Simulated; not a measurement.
# Ga2S3 (alpha (ferroelectric) quintuple layer): band gap by G0W0 on HSE06

How far does one-shot GW move the HSE06 gap of Ga2S3 (alpha (ferroelectric) quintuple layer)?

Calculated with the unnamed code; HSE06, then G0W0 on it, plane waves, PAW.

### Step 1. The starting structure

The cell holds 5 atoms: 3 S and 2 Ga. Cell: a = 3.646 Å, b = 3.646 Å, c = 35.100 Å, α = 90.0°, β = 90.0°, γ = 120.0°. Vacuum lies along c.

The structure was relaxed with PBE. The runs that relaxed it are not among those shown. The Coulomb interaction is cut off across the vacuum.

### Step 2. HSE06 levels on the mesh and at the corners of the zone

HSE06 mixes in a quarter of exact exchange at short range. Exchange couples all pairs of k points, which makes a full band path dear, so levels are read on the mesh and at chosen points.

This step: DFT, HSE06, plane waves, PAW; PAW set soft_1.

input.yaml

```yaml
crystal:
  lattice:
    - [3.6458057, 0.0, 0.0]
    - [-1.82290285, 3.1573603534, 0.0]
    - [0.0, 0.0, 35.1]
  atoms:
    - { symbol: S, position: [0.0, 0.0, 0.5847783428] }
    - { symbol: Ga, position: [0.3333333333, 0.6666666667, 0.5548184617] }
    - { symbol: S, position: [0.3333333333, 0.6666666667, 0.4916661319] }
    - { symbol: Ga, position: [0.6666666667, 0.3333333333, 0.4476090537] }
    - { symbol: S, position: [0.0, 0.0, 0.4152216572] }
  periodic: [true, true, false]
kpoints:
  mp_grid: { grid: [6, 6, 1] }
  band_path:
    path:
      - [0.0, 0.0, 0.0]
      - [0.5, 0.0, 0.0]
      - [0.3333333333, 0.3333333333, 0.0]
      - [0.15, 0.0, 0.0]
    npoints: 1
hamiltonian:
  xc: hse06
  pseudopotentials: { kind: paw, paw: { folder: soft_1 } }
scf:
  occupations: { method: fixed }
  n_extra_bands: 5
  convergence: { dr2_threshold: 1.0e-10 }
output:
  eigenvalues: true
```

The run is started by

```
dft run input.yaml --threads 4 --pin off --max-ram 17510MiB --backend cpu --events-out ev --progress --plain --runs-dir out
```

Numbers of over 12 decimals in the logs are rounded to 6 here.

What it wrote:

```text
scf.n_extra_bands = 5 over 22 filled bands (N_el = 44.0): the run solves 27 bands
Engine: dft, aarch64-unknown-linux-gnu
Pseudopotentials: kind: paw
Pseudopotential: S, paw, valence charge 6, recommended cutoff 420 eV (normal), soft_1/S.paw
Pseudopotential: Ga, paw, valence charge 13, recommended cutoff 420 eV (normal), soft_1/Ga.paw
Functional definition: HSE06
  parameter a = 0.25
  parameter omega = 0.11/bohr
  exchange = pbe_x - a*pbe_x_sr(omega) + a*exact_x_sr(omega)
  correlation = pbe_c
davidson cushion auto → on  (no smearing: the cushion is to keep the highest requested band from converging to the state above it; pin scf.eigensolver.cushion to override)
Crystal: 5 atoms, lattice volume = 404.040 Å³
Basis set: ecut = 420 eV, 7797 PW (Γ)
Bands: 27, of which v1, the nominal top of the filled ones, is band 22 counted from 1 (21 counted from 0)
Symmetry: 6 space group operations
Space group: P3m1 (ITA 156), of the structure as read, at distance tolerance 7.4e-5 Å
k-points: 7 of 36 (time reversal used)
Non-local potential: S, projectors of the file, l = 0: 2, l = 1: 2, l = 2: 1
Non-local potential: Ga, projectors of the file, l = 0: 2, l = 1: 2, l = 2: 3, l = 3: 1
PAW form: soft (Blöchl's): semilocal exchange-correlation on the pseudo side does not see the compensation charge
PAW frozen core: S, regenerated for the run's functional, and the local potential with it (the file was generated under x = pbe(κ = 0.804, μ = 0.219515), c = pbe(β = 0.066725))
PAW frozen core: Ga, regenerated for the run's functional, and the local potential with it (the file was generated under x = pbe(κ = 0.804, μ = 0.219515), c = pbe(β = 0.066725))
PAW one-centre angular grid: S, 110 points (default); XC on 64 Gauss nodes
PAW one-centre angular grid: Ga, 590 points (default); XC on 64 Gauss nodes
Initial density: superposition of atomic densities (neutral atoms: chi_scale 0, normalization atom)
Initial wavefunctions: pseudopotential atomic-orbital guess
Functional: x = pbe(κ = 0.804, μ = 0.219515), c = pbe(β = 0.066725), warm-up for x = pbe(κ = 0.804, μ = 0.219515) + 0.25 (exact − pbe) at short range (hse, ω = 0.207870 Å⁻¹), c = pbe(β = 0.066725); HSE06 as pw.x's `hse` composes it (authors' and Libxc's form: `xc: wpbeh`)
iter 1 solved again at ethr=8.17e-3 eV; its pass at ethr=1.00e-1 eV (dr2=3.59e0 eV) is discarded
SCF iter   1: F=—  HF=-10276.023846 eV  |F-HF|=—  |Δ(HF+E_count)|=         —  Δρ=2.51e-2  dr2=3.45e0  ethr=8.17e-3  ⟨swp⟩=4.6  Hψ=1064  notcnv=0
preconditioner: auto → none  [insulator: Δε(μ)=2.475 eV  Ē_g=13.300 eV  n_scr=20 (ndim 8)  ℏωp=12.3 eV  f_vac=0.721]
SCF iter   2: F=—  HF=-10276.625187 eV  |F-HF|=—  |Δ(HF+E_count)|=   6.01e-1  Δρ=2.32e-2  dr2=5.61e1  ethr=7.83e-3  ⟨swp⟩=6.9  Hψ=582  notcnv=0  defer=7  recentre
SCF iter   3: F=—  HF=-10276.016286 eV  |F-HF|=—  |Δ(HF+E_count)|=   6.09e-1  Δρ=1.94e-2  dr2=5.23e0  ethr=7.83e-3  ⟨swp⟩=5.9  Hψ=547  notcnv=0  defer=2
SCF iter   4: F=—  HF=-10275.537480 eV  |F-HF|=—  |Δ(HF+E_count)|=   4.79e-1  Δρ=1.51e-2  dr2=2.17e0  ethr=7.83e-3  ⟨swp⟩=2.4  Hψ=424  notcnv=0
iter 5 solved again at ethr=2.63e-4 eV; its pass at ethr=4.93e-3 eV (dr2=1.16e-1 eV) is discarded
SCF iter   5: F=—  HF=-10275.237742 eV  |F-HF|=—  |Δ(HF+E_count)|=   3.00e-1  Δρ=7.24e-3  dr2=1.16e-1  ethr=2.63e-4  ⟨swp⟩=4.0  Hψ=902  notcnv=0  defer=2
SCF iter   6: F=—  HF=-10275.321097 eV  |F-HF|=—  |Δ(HF+E_count)|=   8.34e-2  Δρ=3.17e-3  dr2=7.58e-1  ethr=2.63e-4  ⟨swp⟩=5.9  Hψ=580  notcnv=0  defer=1  recentre
SCF iter   7: F=—  HF=-10275.261405 eV  |F-HF|=—  |Δ(HF+E_count)|=   5.97e-2  Δρ=2.39e-3  dr2=2.11e-1  ethr=2.63e-4  ⟨swp⟩=3.0  Hψ=439  notcnv=0  defer=1
SCF iter   8: F=—  HF=-10275.265095 eV  |F-HF|=—  |Δ(HF+E_count)|=   3.69e-3  Δρ=1.54e-3  dr2=2.28e-1  ethr=2.63e-4  ⟨swp⟩=2.1  Hψ=421  notcnv=0
[...]
SCF 1 stopped early in 12 iterations: F = -10275.240811 eV  dr2 = 1.49e-5
  greatest PAW one-centre occupation: 0.996 electrons in one spin orbital (limit 2), on the Ga atom at site 3 (counted from 0), in its partial waves of l = 2
Initial density: handed on by an earlier stage of this run
Initial wavefunctions: those handed on with the density
Functional: x = pbe(κ = 0.804, μ = 0.219515) + 0.25 (exact − pbe) at short range (hse, ω = 0.207870 Å⁻¹), c = pbe(β = 0.066725); HSE06 as pw.x's `hse` composes it (authors' and Libxc's form: `xc: wpbeh`)
Exchange kernel: α = 0.2500, screened, ω = 0.2079 Å⁻¹, Wigner–Seitz truncation, v(0) = 1046.3943 eV·Å³, q-mesh 6×6×1, nearest image of the exchange supercell L = 21.87 Å, pair-density grid 15×15×144, without the augmentation charges, whose exchange is taken in its separable form by FFT convolution over the k-point mesh (sized by the pseudopotential files, 24×24×240 at the most), smooth part of the exact exchange by density-matrix convolution
Frozen-core exchange: fock
[...]
preconditioner: auto → none  [insulator: Δε(μ)=2.658 eV  Ē_g=16.195 eV  n_scr=20 (ndim 8)  ℏωp=12.3 eV  f_vac=0.727]
[...]
SCF 2 stopped early in 6 iterations: F = -10277.979107 eV  dr2 = 7.56e-6
hybrid outer 1: dexx = +2.335e-2 eV, tail = 9.18e-5 eV
Exchange kernel: α = 0.2500, screened, ω = 0.2079 Å⁻¹, Wigner–Seitz truncation, v(0) = 1046.3943 eV·Å³, q-mesh 6×6×1, nearest image of the exchange supercell L = 21.87 Å, pair-density grid 15×15×144, without the augmentation charges, whose exchange is taken in its separable form by FFT convolution over the k-point mesh (sized by the pseudopotential files, 24×24×240 at the most), smooth part of the exact exchange by density-matrix convolution
Frozen-core exchange: fock
SCF iter   1: F=—  HF=-10277.978491 eV  |F-HF|=—  |Δ(HF+E_count)|=         —  Δρ=2.14e-5  dr2=3.23e-6  ethr=1.04e-6  ⟨swp⟩=4.0  Hψ=462  notcnv=0
preconditioner: auto → none  [insulator: Δε(μ)=2.599 eV  Ē_g=16.065 eV  n_scr=20 (ndim 8)  ℏωp=12.3 eV  f_vac=0.728]
SCF iter   2: F=—  HF=-10277.978492 eV  |F-HF|=—  |Δ(HF+E_count)|=   1.17e-6  Δρ=9.96e-6  dr2=7.33e-7  ethr=5.61e-9  ⟨swp⟩=5.6  Hψ=786  notcnv=0
SCF iter   3: F=—  HF=-10277.978495 eV  |F-HF|=—  |Δ(HF+E_count)|=   2.87e-6  Δρ=7.22e-6  dr2=3.69e-7  ethr=8.76e-10  ⟨swp⟩=5.7  Hψ=715  notcnv=0  defer=2
SCF iter   4: F=—  HF=-10277.978495 eV  |F-HF|=—  |Δ(HF+E_count)|=   7.24e-8  Δρ=3.51e-6  dr2=5.15e-8  ethr=8.04e-10  ⟨swp⟩=3.3  Hψ=544  notcnv=0
SCF iter   5: F=—  HF=-10277.978495 eV  |F-HF|=—  |Δ(HF+E_count)|=   1.88e-8  Δρ=1.31e-6  dr2=1.61e-8  ethr=8.10e-11  ⟨swp⟩=4.0  Hψ=526  notcnv=0
SCF iter   6: F=—  HF=-10277.978495 eV  |F-HF|=—  |Δ(HF+E_count)|=   6.73e-8  Δρ=9.39e-7  dr2=8.31e-9  ethr=1.88e-11  ⟨swp⟩=6.1  Hψ=708  notcnv=0  defer=6
iter 7 solved again at ethr=1.00e-12 eV; its pass at ethr=1.81e-11 eV (dr2=2.22e-10 eV) is discarded
SCF iter   7: F=—  HF=-10277.978495 eV  |F-HF|=—  |Δ(HF+E_count)|=   2.17e-9  Δρ=2.33e-7  dr2=7.12e-10  ethr=1.00e-12  ⟨swp⟩=4.1  Hψ=1006  notcnv=0
SCF iter   8: F=—  HF=-10277.978495 eV  |F-HF|=—  |Δ(HF+E_count)|=   3.39e-9  Δρ=3.49e-7  dr2=6.98e-10  ethr=1.00e-12  ⟨swp⟩=9.1  Hψ=707  notcnv=0
SCF iter   9: F=-10277.978495 eV  HF=-10277.978495 eV  |F-HF|=2.00e-11  |Δ(HF+E_count)|=  2.44e-10  Δρ=5.27e-8  dr2=4.66e-11  ethr=1.00e-12  ⟨swp⟩=3.1  Hψ=512  notcnv=0
SCF 3 converged in 9 iterations: F = -10277.978495 eV  dr2 = 4.66e-11
hybrid outer 2: dexx = +2.836e-6 eV, tail = 6.34e-8 eV, Δε = 2.73e-3 eV (about 8.11e-5 eV left of the loop's levels)
the search or the solves at the SCF's close seem to have found levels that the self-consistency loop had missed (the run counts 1). By its estimate they hold under 1e-12 electrons; where the run keeps them, the occupations were computed again with them
NSCF: frozen V_eff on 4 k-points
hybrid SCF converged: 2 outer / 15 inner (+12 warm-up), last move |dexx| = 2.84e-6 eV, tail = 6.34e-8 eV
Stability not checked: this state was not tested for a lower state beside it, because the functional holds exact exchange (a hybrid, or Hartree-Fock), whose exchange loop this test does not read (fock_operator; see scf.lower_state_search)
Free energy (F): -10277.978494 eV
Frozen-core exchange: fock
Harris-Foulkes:  -10277.978494 eV  (|F-HF|=2.00e-11)
Internal energy: -10277.978494 eV  (E = F + TS)
E sigma→0 (E₀):  -10277.978494 eV
Fermi energy:    -6.760296 eV
--- Per-component energies (eV) ---
  E_band       = -775.536457
  E_kinetic    = 534.764597
  E_local      = -98898.426606  (includes V_loc(G=0)·N_el)
  E_nonlocal   = -77.268195
  E_hartree    = 49489.456827
  E_xc         = -314.359113
  E_vxc        = -286.493204  (∫ρ·V_xc dr)
  E_exx        = -130.101749  (= α·E_x^exact, valence–valence)
  E_paw        = -5768.783754  (= ΣΔE_a)
  E_vpaw       = -766.822672  (= ΣTr[D̂ρ^β])
  E_aug_tail   = -0.000427  (compensation charges beyond the density's cutoff)
  E_ewald      = 44886.795469
  E_core_change = -0.055544  (= ΣΔE_core)
  E_smearing   = -0.000000  (= −TS)
  E_closure    = -0.000000  (closes the sum)
  Σ components = -10277.978494   (vs F -10277.978494, Δ=0.00e0)
--- Band table (eV; the first three rows and the last of 7) ---
  k-point 0: bands = [... 18 lower, -7.0930, -7.0930, -6.9837, -6.9837, -4.1607, -2.7507, -1.3284, -1.0407, ... 1 higher]
  k-point 1: bands = [... 18 lower, -7.9687, -7.8582, -7.5270, -6.7603, -3.2019, -2.2862, -1.4620, -0.6475, ... 1 higher]
  k-point 2: bands = [... 18 lower, -8.8118, -8.6538, -7.6321, -6.9219, -3.6935, -3.0587, -2.0086, -0.2874, ... 1 higher]
  k-point 6: bands = [... 18 lower, -9.6389, -9.3729, -8.7004, -7.1480, -3.2565, -2.3958, -0.9253, 0.0272, ... 1 higher]
  the weakly bound empty levels are not read free of the cell's end (exact_exchange)
```

It took 1.8 min on 4 threads of Arm Neoverse V2, shared host; peak memory 5.6 GiB.

Numbers from this step:

```yaml
gap: 2.599 eV
valence_top_at: k = (0.150, 0.000, 0.000)
conduction_bottom_at: Γ
least_direct_gap: 2.823 eV
cell_height: 35.1 Å
thickness_between_outer_atoms: 5.951 Å
ionisation_potential_top_face: 5.957 eV
electron_affinity_top_face: 3.358 eV
exact_exchange_fraction: 0.25
```

The gap is indirect, with the least direct gap 0.22 eV higher.

(Continued in part 2 of 2.)

[Paths, hosts, dates, memory and timing lines, banners, echoed tables and standing remarks are left out of the program output.]

[Logs are printed without paths, hosts, clocks, repeated set-up lines and the standing remarks that a program may print on its own settings, such as how far it seeks lower states.]

[Runs of the session that timed out or met a known fault of the program may be left out.]

[Cells called generated may have been cut or substituted from an entry of the Crystallography Open Database or the Materials Project.]

[Hosts, paths, dates, database ids (printed as entryN), source tags and the programs' standing remarks are cut or masked in the printed files.]
